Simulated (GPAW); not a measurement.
**O K-edge XANES of Zn2P2O7 (C2/m)**

How do site, polarisation and core hole shape the O K edge of Zn2P2O7 (C2/m)?

Main program and level: GPAW 26.7.0; X-ray absorption from dipole matrix elements to empty bands, plane-wave PAW LDA.

Most raw output is cut from this account.

## 1. Set-up

Symmetry: C2/m, No. 12, monoclinic system. Conventional cell: a = 6.653 Å, b = 8.389 Å, c = 4.558 Å, α = 90.00°, β = 104.75°, γ = 90.00°. Nearest to Zn lie 6 O at 2.05 to 2.35 Å. Nearest to P lie 4 O at 1.53 to 1.59 Å. Nearest to O lie 1 P at 1.54 Å and 2 Zn at 2.09 Å. Nearest to O lie 2 P at 1.59 Å. Nearest to O lie 1 P at 1.53 Å and 2 Zn at 2.05 to 2.35 Å. Farther neighbours and most contacts between anions are not listed.

Coordinates:

```xyz
11
Lattice="3.3263 -4.1943 0.0000 3.3263 4.1943 0.0000 -1.1603 0.0000 4.4084" Properties=species:S:1:pos:R:3 pbc="T T T"
Zn    2.7461   -1.5993    2.2042
Zn    2.7461    1.5993    2.2042
P     0.3748    0.0000    3.9987
P     5.1174    0.0000    0.4096
O     3.2104    0.0000    3.4703
O     0.0000    0.0000    0.0000
O     2.2818    0.0000    0.9380
O     4.8550   -1.2757    1.2215
O     0.6372   -1.2757    3.1869
O     0.6372    1.2757    3.1869
O     4.8550    1.2757    1.2215
```

## 2. Ground state of the crystal

A plain self-consistent run shows whether there is a gap, which decides the set-up of the core-hole run.

scf.py reads:

```python
import numpy as np
from ase import Atoms
from ase.parallel import parprint, paropen
from gpaw import GPAW, PW, FermiDirac, Mixer, MixerDif, setup_paths
from gpaw.test import gen
setup_paths.insert(0, '.')
gen('O', name='nch1s', xcname='LDA', corehole=(1, 0, 0), write_xml=True)
from gpaw.mpi import world
world.barrier()

atoms = Atoms('Zn2P2O7',
    cell=[[3.326265, -4.194315, 0],
     [3.326265, 4.194315, 0],
     [-1.160289, 0, 4.408351]],
    scaled_positions=[[0.690655, 0.309345, 0.5],
     [0.309345, 0.690655, 0.5],
     [0.214549, 0.214549, 0.907076],
     [0.785451, 0.785451, 0.092924],
     [0.619886, 0.619886, 0.78722],
     [0, 0, 0],
     [0.380114, 0.380114, 0.21278],
     [0.930197, 0.626059, 0.277078],
     [0.373941, 0.069803, 0.722922],
     [0.069803, 0.373941, 0.722922],
     [0.626059, 0.930197, 0.277078]],
    pbc=True)
atoms.calc = calc = GPAW(legacy_gpaw=True, mode=PW(500), xc='LDA', setups={4: 'nch1s'},
    kpts={'size': (5, 5, 6), 'gamma': True}, occupations=FermiDirac(0.05),
    charge=0, mixer=Mixer(0.1, 5, 50), maxiter=150,
    convergence={'density': 0.0001}, txt='scf.txt')
energy = atoms.get_potential_energy() + calc.get_reference_energy()
ef = calc.get_fermi_level()
out = dict(energy=energy, fermi=ef, forces=atoms.get_forces().tolist())
parprint(f'all-electron energy {energy:.4f} eV, Fermi level {ef:.4f} eV')
ev = np.array([[calc.get_eigenvalues(k, s) for k in range(len(calc.get_ibz_k_points()))] for s in range(calc.get_number_of_spins())])
out['homo'], out['lumo'], out['counts'] = ev[ev < ef].max(), ev[ev > ef].min(), sorted(set((ev < ef).sum((0, 2)).tolist()))
out['filled'] = (ev[:, 0] < ef).sum(1).tolist()
import json
with paropen('out.json', 'w') as f:
    json.dump(out, f)
```

Run with:

```bash
OMP_NUM_THREADS=1 mpirun -n 4 gpaw python scf.py
```

The job ended after 52 s (4 MPI ranks of Arm Neoverse V1, shared host; peak memory 0.27 GiB; 3.4 min of CPU time).

The mesh shows a gap of 3.50 eV, so the hole is first treated in a charged cell, without the excited electron.

## 3. Spectrum without a core hole, O atom 5

This cheap baseline ignores the attraction of the hole: it shows the absorber's empty states as they are in the ground state. The data set with a hole of occupation 0 only carries the core orbital.

The absorber has 1 P at 1.54 Å (terminal, site symmetry m).

xas.py reads:

```python
import numpy as np
from ase import Atoms
from ase.parallel import parprint, paropen
from gpaw import GPAW, PW, FermiDirac, Mixer, MixerDif, setup_paths
from gpaw.test import gen
setup_paths.insert(0, '.')
gen('O', name='nch1s', xcname='LDA', corehole=(1, 0, 0), write_xml=True)
from gpaw.mpi import world
world.barrier()

atoms = Atoms('Zn2P2O7',
    cell=[[3.326265, -4.194315, 0],
     [3.326265, 4.194315, 0],
     [-1.160289, 0, 4.408351]],
    scaled_positions=[[0.690655, 0.309345, 0.5],
     [0.309345, 0.690655, 0.5],
     [0.214549, 0.214549, 0.907076],
     [0.785451, 0.785451, 0.092924],
     [0.619886, 0.619886, 0.78722],
     [0, 0, 0],
     [0.380114, 0.380114, 0.21278],
     [0.930197, 0.626059, 0.277078],
     [0.373941, 0.069803, 0.722922],
     [0.069803, 0.373941, 0.722922],
     [0.626059, 0.930197, 0.277078]],
    pbc=True)
atoms.calc = calc = GPAW(legacy_gpaw=True, mode=PW(500), xc='LDA', setups={4: 'nch1s'},
    kpts={'size': (5, 5, 6), 'gamma': True}, occupations=FermiDirac(0.02),
    charge=0, mixer=Mixer(0.1, 5, 50), maxiter=150,
    convergence={'density': 0.0001}, txt='scf.txt')
energy = atoms.get_potential_energy() + calc.get_reference_energy()
ef = calc.get_fermi_level()
out = dict(energy=energy, fermi=ef, forces=atoms.get_forces().tolist())
parprint(f'all-electron energy {energy:.4f} eV, Fermi level {ef:.4f} eV')
ev = np.array([[calc.get_eigenvalues(k, s) for k in range(len(calc.get_ibz_k_points()))] for s in range(calc.get_number_of_spins())])
out['homo'], out['lumo'], out['counts'] = ev[ev < ef].max(), ev[ev > ef].min(), sorted(set((ev < ef).sum((0, 2)).tolist()))
out['filled'] = (ev[:, 0] < ef).sum(1).tolist()

from ase.units import Ha
from gpaw.xas import dipole_matrix_elements
nb = int(calc.get_number_of_electrons() / 2) + 76
top, nb = nb, nb + 8 + nb // 12
nscf = calc.fixed_density(kpts={'size': (4, 4, 4), 'gamma': True}, nbands=nb,
    convergence={'bands': top, 'eigenstates': 1e-5}, maxiter=60, txt='nscf.txt')
cell = atoms.cell.array
ops = [cell.T @ U.T @ np.linalg.inv(cell.T) for U in nscf.wfs.kd.symmetry.op_scc]
filled = [38]  # bands filled in the ground state, by spin
E = np.arange(-25, 34, 0.1)
fwhm = np.interp(E, [4, 25], [0.9, 3.5])
Y, X, zero, highest = 0, 0, 1e9, 1e9
for spin in range(nscf.get_number_of_spins()):
    wfs = nscf.wfs
    A = dipole_matrix_elements(wfs.setups[4])
    eps = np.zeros((wfs.kd.nibzkpts, nb))
    d = np.zeros((3, A.shape[1], wfs.kd.nibzkpts, nb), complex)
    for kpt in wfs.kpt_u:
        if kpt.s == spin and 4 in kpt.P_ani:
            eps[kpt.k] = kpt.eps_n * Ha
            d[:, :, kpt.k] = (kpt.weight * wfs.nspins / 2) ** 0.5 * np.inner(A, kpt.P_ani[4])
    world.sum(eps)
    world.sum(d)
    T = np.einsum('amkn,bmkn->abkn', d, d.conj()).real
    T = sum(np.einsum('ai,ijkn,bj->abkn', R, T, R) for R in ops) / len(ops)
    empty = np.ones_like(eps, bool) & (np.arange(nb) >= filled[spin])
    zero, highest = min(zero, eps[empty].min()), min(highest, eps[:, top - 1].min())
    lines = [(eps, T, empty)] if spin == 0 else lines + [(eps, T, empty)]
for eps, T, empty in lines:
    f = np.einsum('aakn->akn', T).reshape(3, -1)
    x = eps.ravel() - zero
    w = np.interp(x, E, fwhm) / 2.35482
    g = np.exp(-0.5 * ((E[:, None] - x) / w) ** 2) / (w * (2 * np.pi) ** 0.5)
    Y = Y + (f * empty.ravel()) @ g.T
    X = X + (f * ~empty.ravel()) @ g.T
out.update(E=E.round(2).tolist(), xas=Y.tolist(), xes=X.tolist(), zero=zero, valid=highest - zero, nk=len(eps), nb=nb)
for i in range(0, len(E), 10):
    parprint(f'{E[i]:7.2f}', *(f'{v:10.3e}' for v in Y[:, i]))
import json
with paropen('out.json', 'w') as f:
    json.dump(out, f)
```

Run with:

```bash
OMP_NUM_THREADS=1 mpirun -n 4 gpaw python xas.py
```

Run time: 1.7 min. Hardware: 4 MPI ranks; peak memory 0.38 GiB.

The O K spectrum, O atom 5, no core hole (energy from the lowest empty level; intensity scaled to a mean of 1 over the first 20 eV; polarised curves are means over the symmetry-equivalent atoms):

```
E (eV)  isotropic  ε ∥ x  ε ∥ y  ε ∥ z
  -2.0       0.00   0.00   0.00   0.00
  -1.4       0.00   0.00   0.00   0.00
  -0.8       0.00   0.00   0.00   0.00
  -0.2       0.00   0.00   0.00   0.00
   0.4       0.03   0.02   0.04   0.04
   1.0       0.14   0.07   0.17   0.18
   1.6       0.40   0.10   0.57   0.52
   2.2       0.81   0.14   1.41   0.89
   2.8       0.64   0.10   1.33   0.50
   3.4       0.41   0.36   0.61   0.26
   4.0       0.63   0.89   0.50   0.50
   4.6       1.10   1.34   0.94   1.01
   5.2       1.58   1.54   1.28   1.91
   5.8       1.97   1.65   1.68   2.57
   6.4       1.92   1.53   1.90   2.33
   7.0       1.81   1.53   2.05   1.85
   7.6       1.78   1.56   2.04   1.73
   8.2       2.01   1.67   2.10   2.25
   8.8       2.22   1.59   2.16   2.90
   9.4       2.12   1.45   2.00   2.92
  10.0       1.78   1.40   1.63   2.30
  10.6       1.38   1.39   1.28   1.49
  11.2       1.13   1.39   1.11   0.89
  11.8       1.01   1.29   1.09   0.65
  12.4       0.92   1.07   1.10   0.59
  13.0       0.83   0.88   1.02   0.59
  13.6       0.79   0.86   0.92   0.60
  14.2       0.76   0.88   0.83   0.57
  14.8       0.68   0.83   0.73   0.49
  15.4       0.59   0.73   0.63   0.41
  16.0       0.54   0.66   0.56   0.38
  16.6       0.52   0.66   0.51   0.40
  17.2       0.52   0.67   0.44   0.44
  17.8       0.52   0.67   0.38   0.50
  18.4       0.52   0.66   0.34   0.56
  19.0       0.53   0.65   0.32   0.62
  19.6       0.55   0.64   0.32   0.68
  20.2       0.56   0.64   0.33   0.71
  20.8       0.57   0.63   0.34   0.73
  21.4       0.56   0.61   0.35   0.72
  22.0       0.56   0.59   0.37   0.71
  22.6       0.56   0.58   0.39   0.71
  23.2       0.57   0.58   0.41   0.72
  23.8       0.59   0.58   0.44   0.75
  24.4       0.63   0.59   0.48   0.81
  25.0       0.68   0.61   0.53   0.89
  25.6       0.73   0.63   0.61   0.96
  26.2       0.79   0.66   0.70   1.01
  26.8       0.84   0.69   0.79   1.04
  27.4       0.88   0.72   0.86   1.04
  28.0       0.90   0.76   0.90   1.03
  28.6       0.90   0.79   0.91   1.01
  29.2       0.90   0.81   0.88   0.99
  29.8       0.88   0.82   0.85   0.97
  30.4       0.86   0.81   0.82   0.96
  31.0       0.84   0.78   0.80   0.94
```

Main maxima below 24 eV (height): 2.3 eV (0.83), 6.0 eV (1.99) and 8.9 eV (2.22). A K edge sees empty p states on the absorber.

The same matrix elements for filled bands give the O K emission of O atom 5 (ground-state approximation; energy from the lowest empty level, largest value 1):

```
E (eV)  emission
-24.00      0.01
-23.25      0.01
-22.50      0.00
-21.75      0.02
-21.00      0.02
-20.25      0.00
-19.50      0.00
-18.75      0.00
-18.00      0.00
-17.25      0.00
-16.50      0.00
-15.75      0.00
-15.00      0.00
-14.25      0.02
-13.50      0.00
-12.75      0.00
-12.00      0.05
-11.25      0.21
-10.50      0.22
 -9.75      0.32
 -9.00      0.37
 -8.25      0.40
 -7.50      0.38
 -6.75      0.47
 -6.00      0.54
 -5.25      0.75
 -4.50      0.96
 -3.75      0.60
 -3.00      0.03
 -2.25      0.00
 -1.50      0.00
 -0.75      0.00
  0.00      0.00
  0.75      0.00
  1.50      0.00
  2.25      0.00
  3.00      0.00
```

Emission maxima: -4.2 eV (1.00).

## 4. Spectrum without a core hole, O atom 6

Without a hole the spectrum is the empty density of states of the right symmetry on the absorber, weighted by matrix elements. It needs only the small cell and serves as the baseline. The data set with a hole of occupation 0 only carries the core orbital.

The absorber has 2 P at 1.59 Å (linear, site symmetry 2/m).

Changes to xas.py since step 3:

```diff
@@ -26,3 +26,3 @@
     pbc=True)
-atoms.calc = calc = GPAW(legacy_gpaw=True, mode=PW(500), xc='LDA', setups={4: 'nch1s'},
+atoms.calc = calc = GPAW(legacy_gpaw=True, mode=PW(500), xc='LDA', setups={5: 'nch1s'},
     kpts={'size': (5, 5, 6), 'gamma': True}, occupations=FermiDirac(0.02),
@@ -52,3 +52,3 @@
     wfs = nscf.wfs
-    A = dipole_matrix_elements(wfs.setups[4])
+    A = dipole_matrix_elements(wfs.setups[5])
     eps = np.zeros((wfs.kd.nibzkpts, nb))
@@ -56,5 +56,5 @@
     for kpt in wfs.kpt_u:
-        if kpt.s == spin and 4 in kpt.P_ani:
+        if kpt.s == spin and 5 in kpt.P_ani:
             eps[kpt.k] = kpt.eps_n * Ha
-            d[:, :, kpt.k] = (kpt.weight * wfs.nspins / 2) ** 0.5 * np.inner(A, kpt.P_ani[4])
+            d[:, :, kpt.k] = (kpt.weight * wfs.nspins / 2) ** 0.5 * np.inner(A, kpt.P_ani[5])
     world.sum(eps)
```

The job ended after 1.7 min (4 MPI ranks; peak memory 0.38 GiB; 6.8 min of CPU time).

The O K spectrum, O atom 6, no core hole (energy from the lowest empty level; intensity scaled to a mean of 1 over the first 20 eV; polarised curves are means over the symmetry-equivalent atoms):

```
E (eV)  isotropic  ε ∥ x  ε ∥ y  ε ∥ z
  -2.0       0.00   0.00   0.00   0.00
  -1.5       0.00   0.00   0.00   0.00
  -1.0       0.00   0.00   0.00   0.00
  -0.5       0.00   0.00   0.00   0.00
   0.0       0.00   0.01   0.00   0.00
   0.5       0.03   0.05   0.01   0.02
   1.0       0.07   0.12   0.03   0.06
   1.5       0.11   0.14   0.10   0.09
   2.0       0.21   0.17   0.31   0.13
   2.5       0.23   0.12   0.45   0.11
   3.0       0.15   0.07   0.29   0.08
   3.5       0.19   0.17   0.18   0.23
   4.0       0.40   0.31   0.43   0.47
   4.5       0.68   0.39   0.91   0.74
   5.0       0.88   0.43   1.06   1.15
   5.5       1.07   0.53   1.10   1.56
   6.0       1.50   0.94   1.51   2.06
   6.5       2.16   1.95   2.19   2.35
   7.0       2.67   3.23   2.58   2.20
   7.5       2.94   4.41   2.25   2.15
   8.0       3.03   5.13   1.70   2.24
   8.5       2.66   4.77   1.36   1.84
   9.0       1.97   3.60   1.13   1.17
   9.5       1.38   2.34   0.93   0.87
  10.0       1.03   1.41   0.78   0.89
  10.5       0.84   0.93   0.70   0.90
  11.0       0.77   0.79   0.71   0.81
  11.5       0.76   0.80   0.82   0.67
  12.0       0.79   0.83   0.98   0.56
  12.5       0.83   0.85   1.10   0.53
  13.0       0.88   0.88   1.16   0.61
  13.5       1.00   0.96   1.26   0.78
  14.0       1.15   1.04   1.42   1.00
  14.5       1.27   1.06   1.55   1.20
  15.0       1.28   0.97   1.52   1.33
  15.5       1.18   0.82   1.37   1.36
  16.0       1.04   0.68   1.14   1.30
  16.5       0.90   0.59   0.92   1.20
  17.0       0.79   0.54   0.74   1.09
  17.5       0.69   0.51   0.59   0.97
  18.0       0.61   0.50   0.48   0.85
  18.5       0.54   0.51   0.39   0.72
  19.0       0.49   0.55   0.33   0.59
  19.5       0.46   0.63   0.29   0.47
  20.0       0.46   0.71   0.28   0.39
  20.5       0.47   0.78   0.28   0.34
  21.0       0.48   0.82   0.29   0.33
  21.5       0.49   0.84   0.30   0.33
  22.0       0.49   0.83   0.30   0.35
  22.5       0.50   0.81   0.32   0.38
  23.0       0.52   0.79   0.33   0.42
  23.5       0.53   0.78   0.36   0.46
  24.0       0.56   0.78   0.40   0.51
  24.5       0.60   0.80   0.45   0.55
  25.0       0.65   0.85   0.52   0.59
  25.5       0.72   0.92   0.59   0.64
  26.0       0.79   1.03   0.67   0.68
  26.5       0.87   1.16   0.74   0.71
  27.0       0.94   1.31   0.79   0.73
  27.5       1.00   1.45   0.81   0.73
  28.0       1.03   1.57   0.80   0.72
  28.5       1.04   1.65   0.77   0.70
  29.0       1.03   1.69   0.72   0.67
  29.5       0.99   1.68   0.66   0.63
  30.0       0.94   1.61   0.61   0.60
  30.5       0.89   1.51   0.57   0.58
  31.0       0.83   1.38   0.54   0.56
```

Main maxima below 24 eV (height): 2.3 eV (0.24), 7.9 eV (3.04) and 14.8 eV (1.29). 

The same matrix elements for filled bands give the O K emission of O atom 6 (ground-state approximation; energy from the lowest empty level, largest value 1):

```
E (eV)  emission
-24.00      0.01
-23.25      0.02
-22.50      0.00
-21.75      0.00
-21.00      0.00
-20.25      0.00
-19.50      0.00
-18.75      0.00
-18.00      0.00
-17.25      0.00
-16.50      0.00
-15.75      0.00
-15.00      0.10
-14.25      0.83
-13.50      0.18
-12.75      0.00
-12.00      0.01
-11.25      0.09
-10.50      0.20
 -9.75      0.24
 -9.00      0.28
 -8.25      0.55
 -7.50      0.99
 -6.75      0.65
 -6.00      0.59
 -5.25      0.56
 -4.50      0.63
 -3.75      0.33
 -3.00      0.01
 -2.25      0.00
 -1.50      0.00
 -0.75      0.00
  0.00      0.00
  0.75      0.00
  1.50      0.00
  2.25      0.00
  3.00      0.00
```

Emission maxima: -14.2 eV (0.86), -7.4 eV (1.00) and -4.4 eV (0.65).

## 5. Supercell without a hole, the energy reference

The photon energy needs a difference of total energies, so the cell and mesh of the coming hole run are first run without a hole.

scf.py reads:

```python
import numpy as np
from ase import Atoms
from ase.parallel import parprint, paropen
from gpaw import GPAW, PW, FermiDirac, Mixer, MixerDif, setup_paths
from gpaw.test import gen
setup_paths.insert(0, '.')
gen('O', name='nch1s', xcname='LDA', corehole=(1, 0, 0), write_xml=True)
from gpaw.mpi import world
world.barrier()

atoms = Atoms('Zn4P4O14',
    cell=[[2.165976, -4.194315, 4.408351],
     [2.165976, 4.194315, 4.408351],
     [-6.65253, 0, 0]],
    scaled_positions=[[0.440655, 0.059345, 0.75],
     [0.940655, 0.559345, 0.25],
     [0.059345, 0.440655, 0.75],
     [0.559345, 0.940655, 0.25],
     [0.453538, 0.453538, 0.238989],
     [0.953538, 0.953538, 0.738989],
     [0.046462, 0.046462, 0.261011],
     [0.546462, 0.546462, 0.761011],
     [0.39361, 0.39361, 0.773724],
     [0.89361, 0.89361, 0.273724],
     [0, 0, 0],
     [0.5, 0.5, 0.5],
     [0.10639, 0.10639, 0.726276],
     [0.60639, 0.60639, 0.226276],
     [0.290608, 0.98647, 0.360411],
     [0.790608, 0.48647, 0.860411],
     [0.51353, 0.209392, 0.139589],
     [0.01353, 0.709392, 0.639589],
     [0.209392, 0.51353, 0.139589],
     [0.709392, 0.01353, 0.639589],
     [0.98647, 0.290608, 0.360411],
     [0.48647, 0.790608, 0.860411]],
    pbc=True)
atoms.calc = calc = GPAW(legacy_gpaw=True, mode=PW(500), xc='LDA', setups={8: 'nch1s'},
    kpts={'size': (3, 3, 3), 'gamma': True}, occupations=FermiDirac(0.02),
    charge=0, mixer=Mixer(0.1, 5, 50), maxiter=150,
    convergence={'density': 0.0001}, txt='scf.txt')
energy = atoms.get_potential_energy() + calc.get_reference_energy()
ef = calc.get_fermi_level()
out = dict(energy=energy, fermi=ef, forces=atoms.get_forces().tolist())
parprint(f'all-electron energy {energy:.4f} eV, Fermi level {ef:.4f} eV')
ev = np.array([[calc.get_eigenvalues(k, s) for k in range(len(calc.get_ibz_k_points()))] for s in range(calc.get_number_of_spins())])
out['homo'], out['lumo'], out['counts'] = ev[ev < ef].max(), ev[ev > ef].min(), sorted(set((ev < ef).sum((0, 2)).tolist()))
out['filled'] = (ev[:, 0] < ef).sum(1).tolist()
import json
with paropen('out.json', 'w') as f:
    json.dump(out, f)
```

Run with:

```bash
OMP_NUM_THREADS=1 mpirun -n 4 gpaw python scf.py
```

The job ended after 70 s (4 MPI ranks; peak memory 0.3 GiB; 4.7 min of CPU time).

Reference energy: -260785.598 eV with the cores included.

(Continued in part 2 of 3.)

[Logs are printed without paths, hosts, clocks, repeated set-up lines and the standing remarks that a program may print on its own settings, such as how far it seeks lower states.]

[Hosts, paths, dates, database ids (printed as entryN), source tags and the programs' standing remarks are cut or masked in the printed files.]

[Lists of maxima count a maximum above −3 eV only where it reaches 4 % of the highest in the window and stands out from its surroundings by 2 % of it (1.5 % where it reaches 55 %); shoulders and weaker maxima are passed over, and of the rest the first, up to two pre-edge ones and the few strongest are named.]
